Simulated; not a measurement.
# What Ti2NO2 monolayer distorts into

Which phase does Ti2NO2 monolayer fall into along its unstable mode, and how much energy does it gain?

Calculated with an electronic-structure code; DFT PBEsol, scalar-relativistic, plane waves, PAW; PAW set soft_1.

### Step 1. Set-up

The cell holds 5 atoms: 1 N, 2 Ti and 2 O. Cell: a = 2.964 Å, b = 2.964 Å, c = 32.600 Å, α = 90.0°, β = 90.0°, γ = 120.0°. Vacuum lies along c.

### Step 2. The dispersion

The cell comes from relaxations at this level that are not shown. Stability and thermal properties need the whole zone. Linear response on a 4×4×1 q mesh gives force constants as far as a supercell of that size would.

The input, input.yaml:

```yaml
crystal:
  lattice:
    - [2.9638609372, 0.0, 0.0]
    - [-1.4819304686, 2.5667788649, 0.0]
    - [0.0, 0.0, 32.6]
  atoms:
    - { symbol: "N", position: [0.0, 0.0, 0.3067484663] }
    - { symbol: Ti, position: [0.3333333333, 0.6666666667, 0.3451693486] }
    - { symbol: Ti, position: [0.6666666667, 0.3333333333, 0.2683275839] }
    - { symbol: O, position: [0.6666666667, 0.3333333333, 0.3741201157] }
    - { symbol: O, position: [0.3333333333, 0.6666666667, 0.2393768169] }
  periodic: [true, true, false]
kpoints:
  mp_grid: { grid: [20, 20, 1] }
hamiltonian:
  xc: pbesol
  pseudopotentials: { kind: paw, paw: { folder: soft_1 }, xc_functional: pbe }
scf:
  occupations: { method: methfessel_paxton, width: 0.2 }
output:
  eigenvalues: true
phonons:
  method: dfpt
  qmesh: [4, 4, 1]
  temperatures: { t_max: 1000, t_step: 50 }
  qpath:
    path:
      - [0.0, 0.0, 0.0]
      - [0.5, 0.0, 0.0]
      - [0.33333333, 0.33333333, 0.0]
      - [0.0, 0.0, 0.0]
    npoints: 10
```

Run with:

```console
> dft run input.yaml --threads 4 --pin off --max-ram 16384MiB --backend cpu --events-out ev --progress --plain --runs-dir out
```

Numbers of over 12 decimals in the logs are rounded to 6 here.

The log of the run:

```text
Warning: crystal.symmetry: narrowed to the stabiliser of the run's FFT grids — unitary ops 12 → 6. A phonons.method: dfpt run fills in the rows of the dynamical matrix that it does not solve by its symmetry operations, which is exact only for operations that map its FFT grids onto themselves: filled in by any other, the frequencies could depend on the order in which like atoms are typed, or, by more than the grids' own error, on where the crystal sits among the grids' points. Excluded: 6 operations. The run can therefore solve more perturbations, solve them on more k-points, or both, and cost more. [rest of the remark cut]
Engine: dft, aarch64-unknown-linux-gnu
Pseudopotentials: kind: paw
Pseudopotential: N, paw, valence charge 5, recommended cutoff 420 eV (normal), soft_1/N.paw
Pseudopotential: Ti, paw, valence charge 12, recommended cutoff 420 eV (normal), soft_1/Ti.paw
Pseudopotential: O, paw, valence charge 6, recommended cutoff 420 eV (normal), soft_1/O.paw
Functional definition: PBEsol
  exchange = pbesol_x
  correlation = pbesol_c
Crystal: 5 atoms, lattice volume = 248.007 Å³
Basis set: ecut = 420 eV, 4729 PW (Γ), exchange–correlation on 40×40×450 points (8 copies of the dense FFT grid, shifted against one another)
Bands: 26, of which v1, the nominal top of the filled ones, is band 21 counted from 1 (20 counted from 0)
Symmetry: 12 space group operations
k-points: 44 of 400 (irreducible under 6 space group operations, time reversal used)
Non-local potential: N, projectors of the file, l = 0: 2, l = 1: 2, l = 2: 1
Non-local potential: Ti, projectors of the file, l = 0: 3, l = 1: 2, l = 2: 3, l = 3: 1
Non-local potential: O, projectors of the file, l = 0: 2, l = 1: 2, l = 2: 1
PAW form: soft (Blöchl's): semilocal exchange-correlation on the pseudo side does not see the compensation charge
PAW frozen core: N, regenerated for the run's functional, and the local potential with it (the file was generated under x = pbe(κ = 0.804, μ = 0.219515), c = pbe(β = 0.066725))
PAW frozen core: Ti, regenerated for the run's functional, and the local potential with it (the file was generated under x = pbe(κ = 0.804, μ = 0.219515), c = pbe(β = 0.066725))
PAW frozen core: O, regenerated for the run's functional, and the local potential with it (the file was generated under x = pbe(κ = 0.804, μ = 0.219515), c = pbe(β = 0.066725))
PAW one-centre angular grid: N, 110 points (default); XC on 64 Gauss nodes
PAW one-centre angular grid: Ti, 590 points (default); XC on 64 Gauss nodes
PAW one-centre angular grid: O, 110 points (default); XC on 64 Gauss nodes
Initial density: superposition of atomic densities (neutral atoms: chi_scale 0, normalization atom)
Initial wavefunctions: pseudopotential atomic-orbital guess
Functional: x = pbesol(κ = 0.804, μ = 0.123457), c = pbesol(β = 0.046)
SCF iter   1: F=—  HF=-6461.512425 eV  |F-HF|=—  |Δ(HF+E_count)|=         —  Δρ=9.49e-2  dr2=2.47e1  ethr=3.10e-3  ⟨swp⟩=9.3  Hψ=7924  notcnv=0
preconditioner: auto → LDOS  [metal: Δε(μ)=0.022 eV  Ē_g=11.876 eV  σ=0.200 eV  W_gap=0.09  n_scr=20 (ndim 8)  ℏωp=11.8 eV  f_vac=0.760  D(μ)=1.46/eV (n_scr^D=10)  β→1.0]
SCF iter   2: F=—  HF=-6462.057345 eV  |F-HF|=—  |Δ(HF+E_count)|=   5.45e-1  S|Δr|=    0.00e0  Δρ=1.31e-1  dr2=4.12e1  ethr=3.10e-3  ⟨swp⟩=6.2  Hψ=4208  notcnv=0  defer=29
SCF iter   3: F=—  HF=-6455.585240 eV  |F-HF|=—  |Δ(HF+E_count)|=    6.47e0  S|Δr|=    0.00e0  Δρ=1.92e-2  dr2=5.53e-1  ethr=3.10e-3  ⟨swp⟩=5.3  Hψ=3906  notcnv=0
SCF iter   4: F=—  HF=-6455.463370 eV  |F-HF|=—  |Δ(HF+E_count)|=   1.22e-1  S|Δr|=    0.00e0  Δρ=5.39e-3  dr2=3.81e-2  ethr=1.35e-3  ⟨swp⟩=3.2  Hψ=2861  notcnv=0  defer=16
SCF iter   5: F=—  HF=-6455.458732 eV  |F-HF|=—  |Δ(HF+E_count)|=   4.64e-3  S|Δr|=    0.00e0  Δρ=2.51e-3  dr2=1.68e-2  ethr=9.30e-5  ⟨swp⟩=3.3  Hψ=2643  notcnv=0  defer=17
SCF iter   6: F=—  HF=-6455.456504 eV  |F-HF|=—  |Δ(HF+E_count)|=   2.23e-3  S|Δr|=    0.00e0  Δρ=6.33e-4  dr2=1.06e-3  ethr=4.09e-5  ⟨swp⟩=2.6  Hψ=1955  notcnv=0  defer=17
SCF iter   7: F=—  HF=-6455.456351 eV  |F-HF|=—  |Δ(HF+E_count)|=   1.53e-4  S|Δr|=    0.00e0  Δρ=1.45e-4  dr2=6.27e-5  ethr=2.60e-6  ⟨swp⟩=3.2  Hψ=2460  notcnv=0  defer=17
SCF iter   8: F=—  HF=-6455.456342 eV  |F-HF|=—  |Δ(HF+E_count)|=   8.42e-6  S|Δr|=    0.00e0  Δρ=7.45e-5  dr2=7.84e-6  ethr=1.53e-7  ⟨swp⟩=4.1  Hψ=2885  notcnv=0  defer=17
SCF iter   9: F=—  HF=-6455.456340 eV  |F-HF|=—  |Δ(HF+E_count)|=   2.59e-6  S|Δr|=    0.00e0  Δρ=2.29e-5  dr2=1.11e-6  ethr=1.91e-8  ⟨swp⟩=2.8  Hψ=2300  notcnv=0  defer=17
SCF iter  10: F=—  HF=-6455.456336 eV  |F-HF|=—  |Δ(HF+E_count)|=   3.89e-6  S|Δr|=    0.00e0  Δρ=8.40e-6  dr2=2.58e-7  ethr=2.70e-9  ⟨swp⟩=3.3  Hψ=2556  notcnv=0  defer=17
SCF iter  11: F=—  HF=-6455.456336 eV  |F-HF|=—  |Δ(HF+E_count)|=   1.86e-8  S|Δr|=    0.00e0  Δρ=1.10e-6  dr2=1.77e-9  ethr=6.29e-10  ⟨swp⟩=3.4  Hψ=2275  notcnv=0  defer=17
SCF iter  12: F=—  HF=-6455.456336 eV  |F-HF|=—  |Δ(HF+E_count)|=   1.70e-8  S|Δr|=    0.00e0  Δρ=5.24e-7  dr2=4.00e-10  ethr=4.31e-12  ⟨swp⟩=3.9  Hψ=2966  notcnv=0  defer=17
SCF iter  13: F=—  HF=-6455.456336 eV  |F-HF|=—  |Δ(HF+E_count)|=  9.93e-10  S|Δr|=    0.00e0  Δρ=1.32e-7  dr2=2.19e-11  ethr=1.00e-12  ⟨swp⟩=3.2  Hψ=2530  notcnv=0  defer=17
SCF iter  14: F=-6455.456336 eV  HF=-6455.456336 eV  |F-HF|=6.37e-12  |Δ(HF+E_count)|=  6.30e-10  S|Δr|=    0.00e0  Δρ=1.92e-8  dr2=6.02e-13  ethr=1.00e-12  ⟨swp⟩=15.9  Hψ=9773  notcnv=0
SCF 1 converged in 14 iterations: F = -6455.456336 eV  dr2 = 6.02e-13
  greatest PAW one-centre occupation: 0.998 electrons in one spin orbital (limit 2), on the Ti atom at site 2 (counted from 0), in its partial waves of l = 0
phonons: the bands overlap, so this run is a metal and interpolates without the dipole-dipole term. If the crystal is really an insulator or semiconductor, its LO-TO splitting is missing
NSCF: frozen V_eff on 44 k-points
NSCF: frozen V_eff on 111 k-points
DFPT response loops at q = (0, 0, 0) (fractional): preconditioner auto → none (partly filled bands, converged f_vac=0.778); β = 0.50; Broyden in place of MSR1
NSCF: frozen V_eff on 420 k-points
DFPT response loops at q = (0, 0.25, 0) (fractional): mixed as the last ones told, above
NSCF: frozen V_eff on 222 k-points
DFPT response loops at q = (0, -0.5, 0) (fractional): mixed as the last ones told, above
NSCF: frozen V_eff on 800 k-points
DFPT response loops at q = (0.25, 0.25, 0) (fractional): mixed as the last ones told, above
SCF converged after 14 iterations
Stability not checked: this state was not tested for a lower state beside it, because cold or Methfessel-Paxton smearing, or corrected tetrahedra, fill the levels in a way that the test cannot read (fill_not_monotonic; see scf.lower_state_search)
Free energy (F): -6455.456336 eV
Harris-Foulkes:  -6455.456336 eV  (|F-HF|=6.37e-12)
Internal energy: -6455.447577 eV  (E = F + TS)
E sigma→0 (E₀):  -6455.454146 eV
Entropy (-TS):   -0.008758 eV (-1.752 meV/atom)
Fermi energy:    -5.821465 eV
--- Per-component energies (eV) ---
  E_band       = -1076.418629
  E_kinetic    = 1026.228348
  E_local      = -128757.819747  (includes V_loc(G=0)·N_el)
  E_nonlocal   = 260.350830
  E_hartree    = 63696.509114
  E_xc         = -433.290531
  E_vxc        = -549.731421  (∫ρ·V_xc dr)
  E_paw        = -2468.246724  (= ΣΔE_a)
  E_vpaw       = -448.467066  (= ΣTr[D̂ρ^β])
  E_aug_tail   = 0.002235  (compensation charges beyond the density's cutoff)
  E_ewald      = 60220.441454
  E_core_change = 0.377444  (= ΣΔE_core)
  E_smearing   = -0.008758  (= −TS)
  E_closure    = -0.000000  (closes the sum)
  Σ components = -6455.456336   (vs F -6455.456336, Δ=0.00e0)
--- Band table (eV; the first three rows and the last of 44) ---
  k-point 0: bands = [... 17 lower, -8.6227, -8.0852, -8.0852, -5.7900, -5.7900, -5.0030, -4.7939, -4.7939, ... 1 higher]
  k-point 1: bands = [... 17 lower, -8.5475, -8.2922, -8.1863, -5.7304, -5.6817, -5.1172, -4.7900, -4.6469, ... 1 higher]
  k-point 2: bands = [... 17 lower, -8.8206, -8.4310, -8.3862, -5.7095, -5.4294, -5.1397, -4.7581, -4.4430, ... 1 higher]
  k-point 43: bands = [... 17 lower, -10.2288, -9.7129, -9.5777, -5.2342, -4.7667, -4.7458, -3.9297, -3.8025, ... 1 higher]
--- Phonons (Γ-DFPT): 10 representative perturbations + reference (Σ response iterations 54) ---
  ASR residual: 2.034e-5 → 0.000e0 eV/Å²; symmetrization residual: 3.692e-6 eV/Å²
  The last average, over the group as it would stand without the narrowing to the FFT grids, took up to 2.907e-6 eV/Å² of the zone centre's force constants
  ASR residual per site (eV/Å²): 6.90e-6 6.04e-6 8.70e-6 2.03e-5 1.99e-5
  Γ frequencies (cm⁻¹): -110.16 -110.16 0.00 0.00 0.00 242.72 242.72 295.70 350.88 350.88 501.57 501.57 596.22 606.41 665.58
--- Phonons (arbitrary-q DFPT): 4 irreducible q on the 4×4×1 mesh ---
  q = [0.0000, 0.0000, 0.0000] (star 1, of the zone-centre solve; hermiticity 2.66e-7, symmetrization 2.14e-13, taken by the last average 1.05e-7): -110.16 -110.16 -0.00 -0.00 -0.00 242.72 242.72 295.70 350.88 350.88 501.57 501.57 596.22 606.41 665.58
  q = [0.0000, 0.2500, 0.0000] (star 6, 15 solved perturbations on 210 of 400 k-point pairs; hermiticity 7.20e-7, symmetrization 2.09e-8, taken by the last average 1.59e-7): -224.65 -88.22 122.50 164.00 235.61 243.91 282.90 342.71 357.59 373.97 479.12 480.84 558.56 559.84 628.09
  q = [0.0000, -0.5000, 0.0000] (star 3, 15 solved perturbations on 111 of 400 k-point pairs; hermiticity 6.77e-5, symmetrization 3.88e-5, taken by the last average 8.50e-7): 54.31 193.46 196.25 228.85 299.80 346.86 385.83 391.09 404.06 416.34 486.94 525.33 534.07 553.47 632.72
  q = [0.2500, 0.2500, 0.0000] (star 6, 10 solved perturbations in 3050 linear systems a pass and spin channel, the states on 400 of 400 k-point pairs; hermiticity 2.28e-7, symmetrization 7.05e-11, taken by the last average 1.73e-7): -195.38 77.88 219.50 223.10 278.22 297.22 391.30 406.57 427.52 438.20 479.50 530.81 539.95 548.67 610.01
  sum rule: each row above includes the acoustic sum rule's correction from the zone centre's row sums; it moved no ω² by more than (0.59 cm⁻¹)²
  mesh force constants: q→R imaginary residual 2.78e-18; ASR residual 2.034e-5 → 0.000e0 eV/Å²; symmetrization residual 5.329e-15 eV/Å²
  interpolated dispersion: 31 rows × 15 modes
  density of states and harmonic sums: on the 24×24×1 q-mesh, interpolated from the force constants of a 4×4×1 supercell (no non-analytic term)
  largest difference from the sums on the solved wave vectors: F 5.54e-2 eV, S 7.70e-5 and C_V 2.47e-5 eV/K
  zero-point energy: 0.322011 eV/cell   skipped modes (ω ≤ 0): 75, of them read as no rigid motion or as one in doubt: 72 (1.181e0 modes/cell left out, lowest -250.16 cm⁻¹)   left out of the sums: 7.91e-2 of the cell's modes: C_V's classical limit lies that fraction below 3 k_B per atom; for a crystal, a wire or a layer, F and S can be off by more, and a phonons.interpolated_qmesh denser along its periods is the remedy for the sampling
```

It took 28 min on 4 threads of Arm Neoverse V1, shared host; peak memory 5.2 GiB; 1.9 h of CPU time.

The column dr2 measures how far the density is from self-consistency, as an energy; F and HF (Harris–Foulkes) agree once it is small.

This run has no spin polarisation, although Ti can carry a moment.

Numbers from this step:

| Property | Result |
| --- | --- |
| gap on the k-mesh | 0 eV |
| sum-rule residual before enforcement | 2.03e-5 eV/Å² |
| lowest frequency on the path | -250.2 cm⁻¹ |
| point group | -3m |
| highest frequency on the path or at a solved wavevector | 665.6 cm⁻¹ |
| area per atom | 1.522 Å² |
| highest optical mode at the zone centre (no LO-TO term) | 665.6 cm⁻¹ |
| lowest optical zone-centre mode | -110.2 cm⁻¹ |
| lowest mode on the q mesh (acoustic modes at Γ apart) | -224.7 cm⁻¹ |

Frequencies (cm⁻¹) solved at each irreducible wavevector; negative means imaginary. Frequencies by wavevector, by row:

| q in reciprocal lattice units | star | mode 1 | mode 2 | mode 3 | mode 4 | mode 13 | mode 14 | mode 15 |
| --- | --- | --- | --- | --- | --- | --- | --- | --- |
| 0 0 0 | 1 | -110.2 | -110.2 | 0 | 0 | 596.2 | 606.4 | 665.6 |
| 0 0.25 0 | 6 | -224.7 | -88.2 | 122.5 | 164 | 558.6 | 559.8 | 628.1 |
| 0 -0.5 0 | 3 | 54.3 | 193.5 | 196.2 | 228.8 | 534.1 | 553.5 | 632.7 |
| 0.25 0.25 0 | 6 | -195.4 | 77.9 | 219.5 | 223.1 | 540 | 548.7 | 610 |

Interpolated from a 4×4×1 q mesh. Phonon branches along the path, in cm⁻¹:

```csv
point,branch 1,branch 2,branch 3,branch 4,branch 12,branch 13,branch 14,branch 15
Γ,-110,-110,0,0,502,596,606,666
halfway,-225,-88,122,164,481,559,560,628
M,54,194,196,229,525,534,554,633
halfway,-130,167,196,220,529,535,553,618
K,48,111,111,248,520,540,540,604
halfway,-250,120,124,144,499,551,556,623
Γ,-110,-110,0,0,502,596,606,666
```

Symmetry leaves 4 wavevectors to solve. The lowest mode among them, the acoustic zeros apart, lies at q = (0, 0.25, 0) and is imaginary, 224.7i cm⁻¹, so the energy falls along it. Between them the interpolated path dips to 250i cm⁻¹.

### Step 3. The mode frozen in, largest atomic shift 0 Å

The mode followed lies at Γ with frequency 110.2i cm⁻¹ and is 2-fold degenerate, one of the unstable modes though not the softest. At small amplitude the distorted cell has space group no. 2 by a symmetry search on the positions. The undistorted cell that holds it gives the zero of energy on the same k mesh.

input.yaml, the sections that differ from step 2:

```yaml
kpoints:
  mp_grid: { grid: [18, 18, 1] }
output:
  forces: true
  stress: true
  eigenvalues: true
# crystal, hamiltonian, scf: as in step 2
# phonons: removed
```

The log of the run:

```text
[...]
Crystal: 5 atoms, lattice volume = 248.007 Å³
Basis set: ecut = 420 eV, 4729 PW (Γ), exchange–correlation on 40×40×450 points (8 copies of the dense FFT grid, shifted against one another)
Bands: 26, of which v1, the nominal top of the filled ones, is band 21 counted from 1 (20 counted from 0)
Symmetry: 12 space group operations
[...]
k-points: 37 of 324
[...]
k-point 0: bands = [... 17 lower, -8.6229, -8.0855, -8.0855, -5.7904, -5.7904, -5.0033, -4.7943, -4.7943, ... 1 higher]
  k-point 1: bands = [... 17 lower, -8.5335, -8.3365, -8.2085, -5.7216, -5.6587, -5.1304, -4.7890, -4.6244, ... 1 higher]
  k-point 2: bands = [... 17 lower, -8.9591, -8.4948, -8.3593, -5.7279, -5.3688, -5.1145, -4.7419, -4.4008, ... 1 higher]
  k-point 36: bands = [... 17 lower, -10.2608, -9.6492, -9.6492, -5.2005, -4.7769, -4.7769, -3.9226, -3.7884, ... 1 higher]
[key lines of the parts left out:]
SCF converged after 11 iterations
Free energy (F): -6455.456383 eV
Fermi energy:    -5.821955 eV
P = ½ c Tr σ = -0.0012 N/m
```

The job ended after 5.7 s (4 threads; peak memory 0.65 GiB).

This run has no spin polarisation although its electron count is odd.

This step gave:

| Property | Result |
| --- | --- |
| energy from the undistorted cell | 0 meV/atom |

### Step 4. The mode frozen in, largest atomic shift 0.08 Å

The atoms are moved along the unstable eigenvector, the largest shift by 0.08 Å, with the cell fixed.

input.yaml, the sections that differ from step 3:

```yaml
crystal:
  lattice:
    - [2.9638609372, 0.0, 0.0]
    - [-1.4819304686, 2.5667788649, 0.0]
    - [0.0, 0.0, 32.6]
  atoms:
    - { symbol: "N", position: [0.0, 0.0, 0.3067484663] }
    - { symbol: Ti, position: [0.3153487716, 0.6356295455, 0.3451693486] }
    - { symbol: Ti, position: [0.6846512284, 0.3643704545, 0.2683275839] }
    - { symbol: O, position: [0.6748407135, 0.3474398146, 0.3741201157] }
    - { symbol: O, position: [0.3251592865, 0.6525601854, 0.2393768169] }
  periodic: [true, true, false]
# kpoints, hamiltonian, scf, output: as in step 3
```

The log of the run:

```text
[...]
Crystal: 5 atoms, lattice volume = 248.007 Å³
Basis set: ecut = 420 eV, 4729 PW (Γ), exchange–correlation on 40×40×450 points (8 copies of the dense FFT grid, shifted against one another)
Bands: 26, of which v1, the nominal top of the filled ones, is band 21 counted from 1 (20 counted from 0)
Symmetry: 2 space group operations
[...]
k-points: 164 of 324
[...]
k-point 0: bands = [... 17 lower, -8.5870, -8.2158, -8.0298, -5.8069, -5.4797, -4.9079, -4.6214, -4.4809, ... 1 higher]
  k-point 1: bands = [... 17 lower, -8.5051, -8.4267, -8.1377, -5.7071, -5.3797, -4.9854, -4.5819, -4.4202, ... 1 higher]
  k-point 2: bands = [... 17 lower, -9.0013, -8.3987, -8.3186, -5.4832, -5.2571, -5.0334, -4.4554, -4.3002, ... 1 higher]
  k-point 163: bands = [... 17 lower, -10.0892, -9.2691, -9.0748, -6.2833, -4.6008, -4.0004, -3.9127, -3.6341, ... 1 higher]
[key lines of the parts left out:]
SCF converged after 10 iterations
Free energy (F): -6455.458958 eV
Fermi energy:    -5.700366 eV
P = ½ c Tr σ = 1.1081 N/m
```

It took 23 s on 4 threads; peak memory 1.1 GiB.

Numbers from this step:

* energy from the undistorted cell: -0.897 meV/atom

The energy, extrapolated to zero smearing, is -0.90 meV/atom against the undistorted cell.

### Step 5. Energy along the mode, all amplitudes (two of the runs are shown above)

An imaginary frequency means negative curvature, so the energy should fall and then rise again as anharmonic terms take over.

This step gave:

```
depth at the lowest point sampled  : 0.897 meV/atom
largest atomic shift at that point : 0.08 Å
```

Table of energy from the parent by largest shift of an atom, one sign:

| largest shift of an atom, one sign (Å) | energy from the parent (meV/atom) |
| --- | --- |
| 0.0000 | 0 |
| 0.0400 | -0.867 |
| 0.0800 | -0.897 |
| 0.1400 | 11.3 |

Displacement at unit largest shift by atom:

| atom | x (Å) | y (Å) | z (Å) | size |
| --- | --- | --- | --- | --- |
| N1 | 0.00 | 0.00 | 0.00 | 0.00 |
| Ti2 | -0.09 | -1.00 | 0.00 | 1.00 |
| Ti3 | 0.09 | 1.00 | 0.00 | 1.00 |
| O4 | 0.04 | 0.45 | 0.00 | 0.45 |
| O5 | -0.04 | -0.45 | 0.00 | 0.45 |

The lowest of the steps tried is at 0.08 Å, 0.897 meV/atom below the parent; the bottom of the well need not coincide with a step.

(Continued in part 2 of 3.)

[Logs are printed without paths, hosts, clocks, repeated set-up lines and the standing remarks that a program may print on its own settings, such as how far it seeks lower states.]

[Hosts, paths, dates, database ids (printed as entryN), source tags and the programs' standing remarks are cut or masked in the printed files.]
